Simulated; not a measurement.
# Magnetoresistance across the layers: Pt(100) / 4 Fe(100) / 1 Pt(100) / 4 Fe(100) / Pt(100), part 3 of 3

How do magnetoresistance and coupling change with the spacer in Pt(100) / 4 Fe(100) / 1 Pt(100) / 4 Fe(100) / Pt(100)?

unnamed code; plane-wave DFT, PBE, PAW files, collinear spin; ballistic transport by layer matching (Landauer), zero bias; PAW set soft_1.

So far, magnetoresistance (%): step 4 (magnetoresistance, 1-layer spacer) 86.6; step 8 (Pt(100) / 4 Fe(100) / 2 Pt(100) / 4 Fe(100) / Pt(100), spacer …) 70.8.

In doubt: warnings of the run leave room for a lower electronic state (steps 2, 6, 7), so energies may not be the lowest and differences between runs may mislead.

**10. Parallel, 3-layer spacer, spacer layers 3**

The spacer grows to 3 layers, parallel moments first.

This step: plane-wave DFT, PBE, PAW files, collinear spin; ballistic transport by layer matching (Landauer), zero bias; PAW set soft_1.

System of this step: Pt(100) / 4 Fe(100) / 3 Pt(100) / 4 Fe(100) / Pt(100). The cell holds 20 atoms: 12 Pt and 8 Fe. Cell: a = 2.773 Å, b = 2.773 Å, c = 35.782 Å, α = 90.0°, β = 90.0°, γ = 90.0°. It derives from Pt and Fe. Regions: lead, 9 atoms (9 Pt); films, 11 atoms (8 Fe and 3 Pt). The structure is stacked along c, and the current runs across the ab planes.

The input, input.yaml:

```yaml
crystal:
  lattice:
    - [2.7731313745, 0.0, 0.0]
    - [0.0, 2.7731313745, 0.0]
    - [0.0, 0.0, 35.7818959416]
  atoms:
    - { symbol: Pt, position: [0.0, 0.0, 0.0274007281] }
    - { symbol: Pt, position: [0.5, 0.5, 0.0822021842] }
    - { symbol: Pt, position: [0.0, 0.0, 0.1370036403] }
    - { symbol: Pt, position: [0.5, 0.5, 0.1918050964] }
    - { symbol: Fe, position: [0.0, 0.0, 0.2406047324], spin: 3.0 }
    - { symbol: Fe, position: [0.5, 0.5, 0.2834025482], spin: 3.0 }
    - { symbol: Fe, position: [0.0, 0.0, 0.326200364], spin: 3.0 }
    - { symbol: Fe, position: [0.5, 0.5, 0.3689981799], spin: 3.0 }
    - { symbol: Pt, position: [0.0, 0.0, 0.4177978158] }
    - { symbol: Pt, position: [0.5, 0.5, 0.4725992719] }
    - { symbol: Pt, position: [0.0, 0.0, 0.5274007281] }
    - { symbol: Fe, position: [0.5, 0.5, 0.576200364], spin: 3.0 }
    - { symbol: Fe, position: [0.0, 0.0, 0.6189981799], spin: 3.0 }
    - { symbol: Fe, position: [0.5, 0.5, 0.6617959957], spin: 3.0 }
    - { symbol: Fe, position: [0.0, 0.0, 0.7045938115], spin: 3.0 }
    - { symbol: Pt, position: [0.5, 0.5, 0.7533934475] }
    - { symbol: Pt, position: [0.0, 0.0, 0.8081949036] }
    - { symbol: Pt, position: [0.5, 0.5, 0.8629963597] }
    - { symbol: Pt, position: [0.0, 0.0, 0.9177978158] }
    - { symbol: Pt, position: [0.5, 0.5, 0.9725992719] }
magnetization:
  spin_polarized: true
kpoints:
  mp_grid: { grid: [15, 15, 1] }
hamiltonian:
  xc: pbe
  pseudopotentials: { kind: paw, paw: { folder: soft_1 } }
scf:
  occupations: { method: fermi_dirac, width: 0.05 }
output:
  transmission:
    leads: [[0, 1]]
    kmesh: [22, 22]
    e_range: [-0.27, 0.27]
    de: 0.036
  write_potential: true
  write_density: true
  volumetric_format: npy
```

The run is started by

```sh
$ dft run input.yaml --threads 8 --pin off --max-ram 15360MiB --backend cpu --events-out ev --progress --plain --runs-dir out
```

Numbers of over 12 decimals in the logs are rounded to 6 here.

Log:

```text
[...]
Crystal: 20 atoms, lattice volume = 275.172 Å³
Basis set: ecut = 420 eV, 5475 PW (Γ)
Bands: 221, of which v1, the nominal top of the filled ones, is band 172 counted from 1 (171 counted from 0)
Symmetry: 16 space group operations
[...]
k-points: 36 of 225
[...]
Starting moments: Σ|m| = 24 μB on 8 of 20 sites
[...]
points     : 78, standing for a mesh of 22 x 22
[...]
filled         : 16.3 meV over the level at which it is neutral
    channels       : 1.969008e0 up, 1.969008e0 down
[...]
slowest decay  : 0.0261 /Å at (0.4545, 0.4091)
  junction   : crystal 0 to crystal 0, -0.70 to 33.12 Å
    transmission   : 7.898064e-1 up, 1.333092e-1 down
[...]
resistance     : 1.3753e-3 Ω µm² beyond half of each lead's own
[key lines of the parts left out:]
SCF converged after 23 iterations
Magnetization: 22.2470 μB (183.1235 up, 160.8765 down)
Free energy (F): -186141.036232 eV
Fermi energy:    21.528876 eV
```

Elapsed: 5.3 min, on 8 threads of Intel Xeon at 2.70GHz, shared host; peak memory 4.4 GiB.

This step gave:

```
free energy                                                                : -186141.0362 eV
energy at zero smearing                                                    : -186140.9314 eV
Fermi energy                                                               : 21.53 eV
magnetization                                                              : 22.25 μB
absolute magnetization                                                     : 23.32 μB
step of the lead's potential                                               : 6.7 meV
estimated errors of the lead's conductance                                 : 0, 7.5, 3.2 % (band edges, k-mesh, distance from neutral)
lead conductance per cell                                                  : 2.052 G₀
conductance of the junction                                                : 4.72e14 S/m²
junction conductance per cell                                              : 0.4685 G₀
estimated errors of the junction's conductance                             : 0, 0.4, 6.7, 6.1, 1.1 % (energy step, band edges, k-mesh, leads' steps, distance from neutral)
area resistance that the stack adds (contact term taken off, spin by spin) : 1.375 fΩ m²
```

Per spin. The transmission, zone mean by energy, zero at the Fermi level:

| energy (eV) | T up | T down |
| --- | --- | --- |
| -0.270 | 1.05 | 0.130 |
| -0.234 | 0.980 | 0.158 |
| -0.198 | 0.975 | 0.129 |
| -0.162 | 0.968 | 0.107 |
| -0.126 | 0.875 | 0.145 |
| -0.090 | 0.838 | 0.143 |
| -0.054 | 0.802 | 0.146 |
| -0.018 | 0.835 | 0.143 |
| 0.018 | 0.790 | 0.133 |
| 0.054 | 0.715 | 0.174 |
| 0.090 | 0.680 | 0.195 |
| 0.126 | 0.648 | 0.211 |
| 0.162 | 0.627 | 0.195 |
| 0.198 | 0.634 | 0.197 |
| 0.234 | 0.668 | 0.205 |
| 0.270 | 0.669 | 0.223 |

The conductance of the junction is 4.7e14 S/m², 1.8 times the 2.6e14 S/m² of the last finished run.

**11. Antiparallel, 3-layer spacer, spacer layers 3, alignment antiparallel**

The second film's moments are reversed.

input.yaml: that of step 10 with these lines changed.

```diff
@@ -17,6 +17,6 @@
     - { symbol: Pt, position: [0.0, 0.0, 0.5274007281] }
-    - { symbol: Fe, position: [0.5, 0.5, 0.576200364], spin: 3.0 }
-    - { symbol: Fe, position: [0.0, 0.0, 0.6189981799], spin: 3.0 }
-    - { symbol: Fe, position: [0.5, 0.5, 0.6617959957], spin: 3.0 }
-    - { symbol: Fe, position: [0.0, 0.0, 0.7045938115], spin: 3.0 }
+    - { symbol: Fe, position: [0.5, 0.5, 0.576200364], spin: -3.0 }
+    - { symbol: Fe, position: [0.0, 0.0, 0.6189981799], spin: -3.0 }
+    - { symbol: Fe, position: [0.5, 0.5, 0.6617959957], spin: -3.0 }
+    - { symbol: Fe, position: [0.0, 0.0, 0.7045938115], spin: -3.0 }
     - { symbol: Pt, position: [0.5, 0.5, 0.7533934475] }
```

Log:

```text
[...]
Crystal: 20 atoms, lattice volume = 275.172 Å³
Basis set: ecut = 420 eV, 5475 PW (Γ)
Bands: 221, of which v1, the nominal top of the filled ones, is band 172 counted from 1 (171 counted from 0)
Symmetry: 8 space group operations
[...]
k-points: 36 of 225
[...]
Starting moments: Σ|m| = 24 μB on 8 of 20 sites
[...]
points     : 78, standing for a mesh of 22 x 22
[...]
filled         : 12.7 meV over the level at which it is neutral
    channels       : 1.969008e0 up, 1.969008e0 down
[...]
slowest decay  : 0.0263 /Å at (0.4545, 0.4091)
  junction   : crystal 0 to crystal 0, -0.70 to 33.12 Å
    transmission   : 2.807550e-1 up, 2.807036e-1 down
[...]
resistance     : 3.1171e-3 Ω µm² beyond half of each lead's own
[key lines of the parts left out:]
SCF converged after 23 iterations
Magnetization: -0.0000 μB (172.0000 up, 172.0000 down)
Free energy (F): -186141.023409 eV
Fermi energy:    21.528371 eV
```

Elapsed: 6.2 min, on 8 threads; peak memory 4.6 GiB.

This step gave:

```yaml
free_energy: -186141.0234 eV
energy_at_zero_smearing: -186140.9178 eV
absolute_magnetization: 23.35 μB
step_of_the_lead_s_potential: 6.3 meV
ballistic_conductance_of_the_lead: 2.08e15 S/m²
estimated_errors_of_the_lead_s_conductance: 0, 7.3, 2.5 % (band edges, k-mesh, distance from neutral)
lead_conductance_per_cell: 2.066 G₀
conductance_of_the_junction: 2.78e14 S/m²
junction_conductance_per_cell: 0.2759 G₀
estimated_errors_of_the_junction_s_conductance: 1.7, 0.7, 9.5, 8.4, 0.7 % (energy step, band edges, k-mesh, leads' steps, distance from neutral)
area_resistance_that_the_stack_adds_contact_term_taken_off_spin_by_spin: 3.117 fΩ m²
```

Per spin. Table of transmission, zone mean by energy, zero at the Fermi level:

| energy (eV) | T up | T down |
| --- | --- | --- |
| -0.270 | 0.231 | 0.232 |
| -0.234 | 0.211 | 0.211 |
| -0.198 | 0.178 | 0.178 |
| -0.162 | 0.165 | 0.165 |
| -0.126 | 0.166 | 0.166 |
| -0.090 | 0.223 | 0.223 |
| -0.054 | 0.282 | 0.278 |
| -0.018 | 0.284 | 0.284 |
| 0.018 | 0.281 | 0.281 |
| 0.054 | 0.278 | 0.278 |
| 0.090 | 0.265 | 0.265 |
| 0.126 | 0.262 | 0.262 |
| 0.162 | 0.266 | 0.267 |
| 0.198 | 0.249 | 0.252 |
| 0.234 | 0.237 | 0.237 |
| 0.270 | 0.239 | 0.239 |

The conductance of the junction is 2.8e14 S/m², 41 % under the 4.7e14 S/m² of the last finished run.

**12. Cost and result by level**

Times are for 8 threads of Intel Xeon at 2.70GHz, shared host. Results by setting:

| no. | spacer layers | alignment | conductance of the junction (S/m²) | magnetization (μB) | time | memory (GiB) |
| --- | --- | --- | --- | --- | --- | --- |
| 1 | 1 | parallel | 4.82e14 | 22.17 | 4.3 min | 3.6 |
| 2 | 1 | antiparallel | 2.58e14 | 1.71e-7 | 5.2 min | 3.8 |
| 3 | 2 | parallel | 4.45e14 | 22.41 | 4 min | 3.6 |
| 4 | 2 | antiparallel | 2.61e14 | 1.35e-9 | 5.2 min | 3.8 |
| 5 | 3 | parallel | 4.72e14 | 22.25 | 5.3 min | 4.4 |
| 6 | 3 | antiparallel | 2.78e14 | -5.05e-6 | 6.2 min | 4.6 |

**13. Magnetoresistance, 3-layer spacer**

This step: plane-wave DFT, PBE, PAW files, collinear spin; ballistic transport by layer matching (Landauer), zero bias; (parallel - antiparallel) / antiparallel conductance; PAW set soft_1.

Numbers from this step:

```yaml
parallel: 4.72e14
antiparallel: 2.78e14
magnetoresistance: 69.81 %
```

Parallel films pass 0.472 and antiparallel ones 0.278×10¹⁵ S/m², a magnetoresistance of 70 %: one spin passes both films easily only when they are parallel.

**14. Coupling energy, 3-layer spacer**

This step: plane-wave DFT, PBE, PAW files, collinear spin; ballistic transport by layer matching (Landauer), zero bias; (E parallel - E antiparallel) / 2A, printed in mJ/m^2; PAW set soft_1.

Numbers from this step:

- E parallel less E antiparallel: -0.01356 eV
- coupling of the two films: -14.13 mJ/m²

The parallel state lies lower, by 14 meV per cell.

**15. Magnetoresistance against the spacer**

This step: plane-wave DFT, PBE, PAW files, collinear spin; ballistic transport by layer matching (Landauer), zero bias; against the spacer's thickness; PAW set soft_1.

The magnetoresistance by spacer:

| spacer (layers) | magnetoresistance (%) |
| --- | --- |
| 1.000 | 86.6 |
| 2.000 | 70.8 |
| 3.000 | 69.8 |

**16. Coupling against the spacer**

Coupling of the two films against spacer:

| spacer (layers) | coupling of the two films (mJ/m²) |
| --- | --- |
| 1.000 | 42.5 |
| 2.000 | 2.18 |
| 3.000 | -14.1 |

**17. Summary of results**

```yaml
magnetoresistance_1_spacer_layers: 86.6 %
magnetoresistance_2_spacer_layers: 70.8 %
magnetoresistance_3_spacer_layers: 69.8 %
e_parallel_less_e_antiparallel_1_spacer_layers: 40.8 meV
e_parallel_less_e_antiparallel_2_spacer_layers: 2.09 meV
e_parallel_less_e_antiparallel_3_spacer_layers: -13.6 meV
```

In words: The ballistic magnetoresistance lies between 70 and 87 % over these spacers. The energy difference changes sign 1 time along the series. Oscillations are known from such multilayers, but so few spacers, one k-point along the stack and the coupling across the lead don't show one. The cell repeats, so the films also couple across the lead, and with one k-point along the stack and this mesh differences under about 1 meV aren't converged. Interfaces are ideal and not relaxed. Spin-orbit coupling is left out, which matters for Pt. One magnetic start was tried for each arrangement, and the two spins conduct in parallel without mixing. The program's error estimates for the conductances, leads' steps apart, run from 6.4 to 9.7 %. The program's estimate of the error from the leads' steps alone runs to 860 %, although the steps are small; only longer leads would test it. Fe(100) is compressed by 3.3 % in plane to fit Pt(100), at its own atomic volume.

[Logs are printed without paths, hosts, clocks, repeated set-up lines and the standing remarks that a program may print on its own settings, such as how far it seeks lower states.]

[Hosts, paths, dates, database ids (printed as entryN), source tags and the programs' standing remarks are cut or masked in the printed files.]
